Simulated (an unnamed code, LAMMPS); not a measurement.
# How settings change the result for liquid Cu47Zr53 (at. %) at 1800 K (62 atoms)

Aim: see how far forces, energy and pressure of liquid Cu47Zr53 (at. %) at 1800 K (62 atoms) move when the settings change, and what each change costs. A setting counts as converged where the r.m.s. difference of forces stays under 1 % of the r.m.s. force.

Program: the unnamed code. Level of theory: Kohn-Sham DFT, PBE, PAW (set soft_2), plane waves. Results are calculated unless marked as measured.

This is a report of a sequence of runs, with most program output left out.

### 1. Starting point

The cell holds 62 atoms: 29 Cu and 33 Zr. Cell: a = 10.698 Å, b = 10.698 Å, c = 10.698 Å, α = 90.0°, β = 90.0°, γ = 90.0°. 62 atoms (29 Cu, 33 Zr) placed at random at 6.55 g/cm³, melted at 2200 K for 10 ps at fixed volume with the Finnis-Sinclair Cu-Zr potential (Mendelev, file CuZr_mm.eam.fs of the LAMMPS distribution). Snapshot at the end of a hold of 10 ps at 1800 K and zero pressure.

Before any run, some limits are plain. The network of bonds at the start is that of the classical potential that made the cell, and needn't be the one that DFT or experiment would give. The electron count is odd and the run has no spin polarisation.

### 2. The classical run that made the cell

A classical potential supplies the starting structure, since it reaches far longer times than DFT.

This step: classical MD, Finnis-Sinclair Cu-Zr potential (Mendelev, file CuZr_mm.eam.fs of the LAMMPS distribution) (LAMMPS 22 Jul 2025 - Update 4).

File in.lmp:

```
# melt-quench of Cu29Zr33
units metal
atom_style atomic
boundary p p p
region box block 0 10.7139 0 10.7139 0 10.7139
create_box 2 box
mass 1 63.5460   # Cu
mass 2 91.2240   # Zr
create_atoms 1 random 29 119241 NULL overlap 1.95 maxtry 2000
create_atoms 2 random 33 119248 NULL overlap 1.95 maxtry 2000
pair_style eam/fs
pair_coeff * * CuZr_mm.eam.fs Cu Zr
neigh_modify delay 0 every 1 check yes
thermo_style custom step time temp pe press density
thermo_modify norm yes
timestep 0.002
thermo 100
min_style cg
minimize 1e-4 1e-4 200 2000
reset_timestep 0
velocity all create 2200 119242 mom yes dist gaussian
fix lim all nve/limit 0.05
fix lan all langevin 2200 2200 0.2 119243 zero yes
thermo 500
run 1000 post no
unfix lim
unfix lan
thermo 833
fix md all nvt temp 2200 2200 0.2
run 5000 post no
unfix md
thermo 833
fix md all npt temp 2200 1800 0.2 iso 0 0 2
run 2500 post no
unfix md
compute msd all msd com yes
thermo 1250
fix md all npt temp 1800 1800 0.2 iso 0 0 2
run 5000 post no
print "== T1800: mean square displacement over the hold $(c_msd[4]:%.2f) A^2"
unfix md
uncompute msd
write_dump all custom T1800.dump id type xs ys zs modify sort id
```

The run is started by

```
$ lmp -in in.lmp -log none -nocite
```

Hardware: 1 thread of AMD EPYC 7571, shared host.

### 3. Plane-wave single point

The first run fixes the reference, at a cutoff of 420 eV.

File input.yaml:

```yaml
crystal:
  lattice:
    - [10.69802, 0.0, 0.0]
    - [0.0, 10.69802, 0.0]
    - [0.0, 0.0, 10.69802]
  atoms:
    - { symbol: Cu, position: [0.03146, 0.55813, 0.42301] }
    - { symbol: Cu, position: [0.57123, 0.00862, 0.65947] }
    - { symbol: Cu, position: [0.89971, 0.14511, 0.93306] }
    - { symbol: Cu, position: [0.15413, 0.3957, 0.47132] }
    - { symbol: Cu, position: [0.87545, 0.54626, 0.0995] }
    - { symbol: Cu, position: [0.7427, 0.3692, 0.61792] }
    - { symbol: Cu, position: [0.25647, 0.99925, 0.97866] }
    - { symbol: Cu, position: [0.54114, 0.6253, 0.28751] }
[... 50 atom lines left out ...]
    - { symbol: Zr, position: [0.36459, 0.51137, 0.11798] }
    - { symbol: Zr, position: [0.99667, 0.82454, 0.58092] }
    - { symbol: Zr, position: [0.51304, 0.05247, 0.24325] }
    - { symbol: Zr, position: [0.80319, 0.46021, 0.31966] }
kpoints:
  mp_grid: { grid: [2, 2, 2] }
hamiltonian:
  xc: pbe
scf:
  occupations: { method: fermi_dirac, width: 0.1 }
output:
  forces: true
  stress: true
  populations: true
  dos:
    method: { smearing: { sigma: 0.15 } }
    de: 0.1
    projected: { site_lists: { Cu: [Cu], Zr: [Zr] } }
  eigenvalues: true
  write_density: true
  write_potential: true
  volumetric_format: npy
```

The run is started by

```
$ dft run input.yaml --threads 4 --pin off --max-ram 8192MiB --backend cpu --events-out ev --progress --plain --runs-dir out
```

Elapsed: 15 min, on 4 threads of AMD EPYC 7571, shared host; peak memory 6 GiB; 51 min of CPU time.

The program notes that it cut back its work space to fit the memory limit.

The run gave:

```yaml
free_energy: -330177.9028 eV
free_energy_per_atom: -5325.4500 eV/atom
scf_cycles: 11
pressure: -0.9673 GPa
r_m_s_force_component: 1.354 eV/Å
longest_force: 8.526 eV/Å
fermi_energy: 13.11 eV
levels_partly_filled_by_over_2_per_cent: 211
spilling_of_the_projection: 0.007568
```

The r.m.s. force component of 1.4 eV/Å and the pressure of -0.97 GPa set the scale for the differences below.

### 4. Cutoff 300 eV

The basis is cut, and this run measures the price in accuracy. It goes from 420 to 300 eV.

input.yaml, the sections that differ from step 3:

```yaml
output:
  forces: true
  stress: true
  populations: intrinsic
  dos:
    method: { smearing: { sigma: 0.1 } }
    de: 0.1
    projected: { site_lists: { Cu: [Cu], Zr: [Zr] } }
  eigenvalues: true
basis:
  ecutwfc: "300 eV"
# crystal, kpoints, hamiltonian, scf: as in step 3
```

Elapsed: 11 min, on 4 threads; peak memory 5.5 GiB.

The program notes that the cutoff lies under the one recommended for these potentials.

Forces differ from the reference by 25 meV/Å r.m.s., 1.9 % of their size, over a tolerance of 1 %; the energy by +139 meV/atom and the pressure by +0.24 GPa. The setting is coarser than the default on purpose.

### 5. Γ point alone

Γ alone is the cheapest sampling; it is sound only if the cell is large enough.

input.yaml, the sections that differ from step 4:

```yaml
kpoints:
  mp_grid: { grid: [1, 1, 1] }
output:
  forces: true
  stress: true
  populations: true
  dos:
    method: { smearing: { sigma: 0.1 } }
    de: 0.1
    projected: { site_lists: { Cu: [Cu], Zr: [Zr] } }
  eigenvalues: true
# crystal, hamiltonian, scf: as in step 4
# basis: removed
```

The job ended after 67 s (4 threads; peak memory 2.1 GiB; 4.3 min of CPU time).

Forces differ from the reference by 88 meV/Å r.m.s., 6.5 % of their size, far over a tolerance of 1 %; the energy by +3.5 meV/atom and the pressure by -0.080 GPa. The setting is coarser than the default on purpose.

### 6. Support functions medium

With localised support functions most steps grow linearly with size, though the diagonalisation grows faster unless the density matrix is cut; this run measures error and cost at this size. The level medium gives here a grid of 48×48×48 points and a radius of 4.05 Å.

This step: Kohn-Sham DFT, PBE, PAW (set soft_2), localised support functions (medium) (unnamed code).

input.yaml, the sections that differ from step 5:

```yaml
kpoints:
  mp_grid: { grid: [2, 2, 2] }
scf:
  occupations: { method: fermi_dirac, width: 0.1 }
  eigensolver: { kind: { support_functions: { accuracy: medium } } }
  max_iter: 150
output:
  forces: true
  stress: true
# crystal, hamiltonian: as in step 5
```

Wall time 14 min (4 threads); peak memory 3 GiB.

The program notes that the band table was not solved further than the SCF left it and it switched symmetry off.

Keys that differ from the reference: support_functions.accuracy = "medium" and scf.max_iter = 150.

Forces differ from the reference by 1.3 meV/Å r.m.s., 0.095 % of their size, well within a tolerance of 1 %; the energy by -1.6 meV/atom.

### 7. What each setting buys

Differences are against the plane-wave reference (Kohn-Sham DFT, PBE, PAW (set soft_2), plane waves), whose r.m.s. force component is 1.35 eV/Å. Energies are set beside the reference only for runs with its functional, potentials and electron count. The program adds a Pulay correction for the finite basis to its stress, so pressure follows the cutoff otherwise than in a code without one. Times are for 4 threads of AMD EPYC 7571, shared host. The reference's time includes the DOS and grids, which some other runs skip.

```
                     run  Δ force, r.m.s. (meV/Å)  share of r.m.s. force (%)  Δ energy (meV/atom)  Δ pressure (GPa)  cycles    time  host memory (GiB)
               reference                        -                          -                    -                 -      11  15 min                6.0
           cutoff 300 eV                     25.3                       1.87                  139             0.237      11  11 min                5.5
           Γ point alone                     88.2                       6.51                 3.48           -0.0804      11    67 s                2.1
support functions medium                     1.29                     0.0951                -1.58            0.0085      24  14 min                3.0
```

### 8. The reference in detail

The comparisons rest on this run, so its electronic structure is set out here.

Neighbours are counted within 3.88 Å (Zr-Zr), 3.88 Å (Zr-Cu), 3.46 Å (Cu-Cu), cutoffs set anew for this text.

Length of the force by element and coordination:

```
element  coordination  atoms  mean length of the force (eV/Å)  spread  least   most
     Cu           all     29                             2.13    1.95  0.339   8.53
     Cu             8      1                            0.376       0  0.376  0.376
     Cu             9      4                             3.97    2.67   1.92   8.53
     Cu            10     11                             2.22    2.02  0.578   6.95
     Cu            11      6                             1.82    1.40  0.339   4.76
     Cu            12      5                             1.69   0.870  0.347   2.94
     Cu            13      2                            0.858   0.426  0.432   1.28
     Zr           all     33                             1.51   0.849  0.288   3.37
     Zr             9      1                             1.36       0   1.36   1.36
     Zr            11      6                             2.03   0.627   1.19   3.06
     Zr            12      1                            0.501       0  0.501  0.501
     Zr            13     14                             1.67   0.914  0.288   3.37
     Zr            14      6                             1.02   0.474  0.563   1.76
     Zr            15      5                             1.23   0.838  0.342   2.82
```

Density of states as counts of states in windows of 1 eV (from the Fermi level), total and the larger projections:

```
from (eV)  to (eV)  total   Cu d  Zr d  Zr s  Cu s
      -18       -8    0.0    0.0   0.0   0.0   0.0
       -8       -7    0.1    0.0   0.0   0.0   0.0
       -7       -6    3.8    0.1   0.1   1.2   2.3
       -6       -5   10.3    1.4   0.8   2.9   5.0
       -5       -4   45.5   28.3   5.4   4.3   7.0
       -4       -3  165.3  138.8  14.8   5.3   5.2
       -3       -2  111.6   90.2  11.7   5.0   3.4
       -2       -1   51.6   15.4  26.0   5.3   2.8
       -1        0   64.5    6.2  47.9   3.7   2.4
        0        1   61.2    3.7  47.2   2.9   2.0
        1        2   48.0    2.0  37.5   2.3   1.6
```

The stored curve holds about 453 of the 947 electrons; the rest, give or take the few that broadening carries across the Fermi level, lie in deeper levels below its range.

The levels nearest the highest filled one (over half full), pooled over k-points and spins:

```
level less the highest filled one (eV)  occupation
                               -0.0148        1.09
                               -0.0136        1.08
                                 -0.01        1.06
                                -0.009        1.06
                               -0.0064        1.05
                                     0        1.01
                                0.0036       0.996
                                0.0073       0.977
                                0.0117       0.955
                                0.0146       0.941
                                0.0191       0.919
                                0.0257       0.886
```

Valence density in the ab plane at fractional z = 0.607, with atoms of Cu and Zr within 0.2 Å of it. It is the smooth field of the valence electrons, not physical close to the nuclei.

Values in e/Å³, 13 rows by 16 columns, each cell a mean:
```
 0  0  0  1  5  1  0  0  1  1  0  0  0  1  1  0
 2  0  0  5 21  2  0  0  0  0  0  0  0  0  0  2
 3  1  0  0  1  0  0  0  0  0  0  0  0  0  0  3
 0  0  0  0  0  0  0  0  1  0  0  0  1  0  0  0
 0  0  0  2  2  0  0  3 28  4  0  3 22  3  0  0
 1  0  1  3  3  1  0  1  5  1  0  1  4  1  1  3
 3  0  0  1  1  0  0  0  0  1  0  0  0  0  3 26
 0  0  0  0  0  0  0  0  9 23  2  7  8  0  0  1
 4  0  0  0  1  2  1  0  3  7  1 11 13  0  0  6
 6  0  0  0  0  1  1  0  0  0  0  0  0  0  0  9
 0  0  0  0  0  0  0  0  0  0  0  0  0  0  0  0
 0  0  0  0  0  0  0  0  0  0  0  0  0  3  1  0
 0  0  0  0  0  0  0  0  1  3  0  0  1 22  6  0
```
Columns run along a (10.7 Å), rows up along b (10.7 Å). Atoms in or near the plane, at fractional coordinates: Cu at (0.74, 0.37), Cu at (0.57, 0.39), Cu at (0.77, 0.63), Cu at (0.85, 0.04), Cu at (0.96, 0.50), Cu at (0.26, 0.89), Cu at (0.52, 0.63), Zr at (0.24, 0.58).

Electrostatic potential energy in the ab plane at fractional z = 0.607, with atoms of Cu and Zr within 0.2 Å of it. With pseudopotentials it is smooth inside the atoms' cores, unlike the true potential.

Ten even steps from '_' (-42 eV) to '@' (16 eV), each cell a mean:
```
@@@@@@@@@@@@%%##**%%@@@@@@@@@@%%++==**%%@@@@@@%%**++**%%@@@@
##%%@@@@@@%%++....--%%@@@@@@@@@@%%%%%%@@@@@@@@@@@@@@@@@@%%%%
::++##@@@@%%--____..##@@@@@@@@@@@@@@@@@@@@@@@@@@@@@@@@%%**--
__..++%%@@%%**::::==%%@@@@@@@@@@@@@@@@@@@@@@@@@@@@@@%%**::__
__..++%%@@@@@@%%%%%%@@@@@@@@@@@@@@@@@@@@@@@@@@@@@@@@%%**::__
--++##@@@@@@@@@@@@@@@@@@@@@@@@@@@@@@@@@@@@@@@@@@@@@@@@%%**--
##%%@@@@@@@@@@@@@@@@@@@@@@@@%%####%%@@@@@@@@%%%%%%@@@@@@%%%%
@@@@@@@@@@%%######%%@@@@@@%%++::::++%%@@@@##--::--##@@@@@@@@
@@@@@@@@%%++::..::**%%@@@@##::____::##@@@@++______++@@@@@@@@
@@@@@@@@##::______--##@@@@%%==....==%%@@@@**::..::##@@@@%%%%
**%%@@@@##--______==%%@@@@@@%%****%%@@@@@@@@##**##@@%%**----
::##@@@@%%##==--==##%%@@@@@@@@@@@@@@@@@@@@@@@@@@@@@@##--____
--##@@@@@@@@%%%%%%@@@@@@@@@@@@%%****##@@@@@@%%@@@@@@%%==____
##@@@@@@@@@@@@@@@@@@@@@@@@@@%%++..__::**##++--==##@@@@##**++
%%@@@@@@@@@@@@@@%%##**##%%@@%%--______++++..____==@@@@@@%%%%
==##@@@@@@@@@@%%##==::==**%%%%**::::--##++..__..++@@@@%%**--
__==%%@@@@@@@@%%**--..--**%%@@@@%%%%%%@@%%**==++%%@@@@##::__
..++%%@@@@@@@@@@##**==++##@@@@@@@@@@@@@@@@%%%%%%@@@@@@##--..
**%%@@@@@@@@@@@@@@%%%%%%@@@@@@@@@@@@@@@@%%%%%%%%@@@@@@@@##**
@@@@@@@@@@@@@@@@@@@@@@@@@@@@@@@@@@@@@@@@%%##%%%%@@@@@@@@@@@@
@@@@@@@@@@@@@@@@@@@@@@@@@@@@@@@@@@@@@@@@%%%%%%%%%%%%@@@@@@@@
@@@@%%%%@@@@@@@@@@@@@@@@%%@@@@@@@@%%@@@@@@@@%%%%++--==##@@@@
@@@@%%%%@@@@@@@@@@@@@@%%%%%%%%%%**++**%%@@@@@@**..____==%%@@
@@@@@@@@@@@@@@@@@@@@@@@@%%%%%%##--::==##@@@@@@**..____++%%@@
```
Columns run along a (10.7 Å; values clipped at the 3rd and 97th percentile), rows up along b (10.7 Å). Atoms in or near the plane, at fractional coordinates: Cu at (0.74, 0.37), Cu at (0.57, 0.39), Cu at (0.77, 0.63), Cu at (0.85, 0.04), Cu at (0.96, 0.50), Cu at (0.26, 0.89), Cu at (0.52, 0.63), Zr at (0.24, 0.58).

Within 0.4 eV of the Fermi level the largest share is Zr d (82 % of the projected weight).

### 9. Structure statistics

Bonds and neighbours are counted at the geometry of the runs.

Density 6.58 g/cm³, 19.75 Å³ an atom.

g(r), total and by pair (bins of 0.2 Å):

```
r (Å)  total  Zr-Zr  Zr-Cu  Cu-Cu
 1.80   0.07   0.00   0.00   0.33
 2.00   0.12   0.00   0.00   0.55
 2.20   0.20   0.00   0.10   0.68
 2.40   0.70   0.00   0.63   1.76
 2.60   1.16   0.26   1.43   1.73
 2.80   2.29   1.01   3.29   1.61
 3.00   2.08   2.59   2.41   0.65
 3.20   1.50   2.00   1.52   0.79
 3.40   1.11   1.53   1.02   0.80
 3.60   0.81   1.39   0.51   0.71
 3.80   0.69   0.89   0.49   0.89
 4.00   0.65   0.84   0.55   0.65
 4.20   0.72   0.55   0.49   1.45
 4.40   0.61   0.47   0.63   0.78
 4.60   0.98   0.89   0.78   1.53
 4.80   0.96   0.78   1.01   1.06
 5.00   1.05   0.78   1.20   1.07
 5.20   1.26   1.49   1.21   1.08
```

Bonds by pair of elements; cutoffs follow the first minimum of g(r), held within bounds set by covalent radii, and pairs that aren't listed don't count as bonded (cutoffs were set anew for this text, so counts can differ from the run's own analysis):

```
pair A-B  cutoff (Å)  bonds  mean length (Å)  spread (Å)  shortest (Å)  B about A  A about B
   Zr-Zr        3.88    114             3.29       0.306          2.59       6.91       6.91
   Zr-Cu        3.88    200             3.05       0.357          2.23       6.06       6.90
   Cu-Cu        3.46     53             2.75       0.373          1.89       3.65       3.65
```

How many atoms have how many bonded neighbours:

```
element  mean  8  9  10  11  12  13  14  15
     Cu  10.6  1  4  11   6   5   2   0   0
     Zr  13.0  0  1   0   6   1  14   6   5
```

Bond length by coordination (bonds to H left out):

```
element  coordination  atoms  mean bond length (Å)
     Cu             8      1                  2.76
     Cu             9      4                  2.85
     Cu            10     11                  2.96
     Cu            11      6                  2.96
     Cu            12      5                  2.96
     Cu            13      2                  3.04
     Zr             9      1                  2.88
     Zr            11      6                  3.10
     Zr            12      1                  3.18
     Zr            13     14                  3.17
     Zr            14      6                  3.26
     Zr            15      5                  3.23
```

With the cutoffs above, 38 % of Cu atoms have 10 and 42 % of Zr atoms have 13 bonded neighbours.

The surroundings of Cu5, picked at random, nearest first, numbered as they follow in the input and with coordinates relative to it.

```
atom      x      y      z  distance (Å)  bonds     Fx     Fy  Fz (eV/Å)
 Cu5   0.00   0.00   0.00          0.00     11  -0.23  -0.48      -1.17
Zr62  -0.77  -0.92   2.36          2.64     15  -1.97   1.50       1.35
Zr41   1.73   1.83   0.86          2.66     13  -1.36   0.05       0.38
Cu19  -2.57  -0.69  -0.19          2.67     10   1.06  -1.38       1.22
Zr51  -1.34   2.37   0.66          2.80     13   0.32   0.42      -0.34
Zr45   1.93  -1.54   1.40          2.84     13   1.62   0.39      -1.55
Zr37   0.64  -1.56  -2.43          2.96     12  -0.03  -0.45      -0.22
Zr32   0.11   1.70  -2.61          3.11     14  -0.03  -0.78       0.11
Zr36  -0.90  -3.02   0.16          3.15     13   0.14  -0.23      -0.10
Zr53   3.09  -0.20  -1.58          3.47     13  -1.13   2.32      -0.61
Cu13  -0.25   1.77   3.07          3.55      8   0.33   0.17       0.03
Zr48  -2.05  -0.31  -2.93          3.59     13   0.47  -0.27      -0.32
```

The column of bonds counts only the pairs Zr-Zr within 3.88 Å, Zr-Cu within 3.88 Å, Cu-Cu within 3.46 Å; other neighbours, such as metal atoms beside each other in a compound, aren't counted, and periodic images can show an atom twice.

### 10. Summary of results

| Quantity | Value |
| --- | --- |
| free energy per atom | -5325.4500 eV/atom |
| pressure | -0.9673 GPa |
| r.m.s. force component | 1.354 eV/Å |
| wall time of the 4 DFT runs | 41 min |

In words: No finished run tests a higher cutoff or a denser k-mesh on its own, so convergence there is open, and in a cell without a clear gap sampling can be the largest error. Of the numerical variants, support functions medium (0.095 %) stays within 1 % of the reference; cutoff 300 eV (1.9 %) and Γ point alone (6.5 %) lie over 1 %. Differences between support functions and plane waves include what basis error the plane-wave run still has.

211 levels are partly filled, by over 2 % (on the run's k-points), as in a metal. With the cutoffs above, 38 % of Cu atoms have 10 and 42 % of Zr atoms have 13 bonded neighbours.

What to keep in mind: The force components of 1.4 eV/Å r.m.s. come partly from thermal motion and partly from the difference between the classical potential and DFT. The stress is far from hydrostatic: its diagonal is 0.5, -0.2, -3.2 GPa, compression counted positive. The pressure of a single frame lacks the kinetic term.

[Logs are printed without paths, hosts, clocks, repeated set-up lines and the standing remarks that a program may print on its own settings, such as how far it seeks lower states.]

[Hosts, paths, dates, database ids (printed as entryN), source tags and the programs' standing remarks are cut or masked in the printed files.]
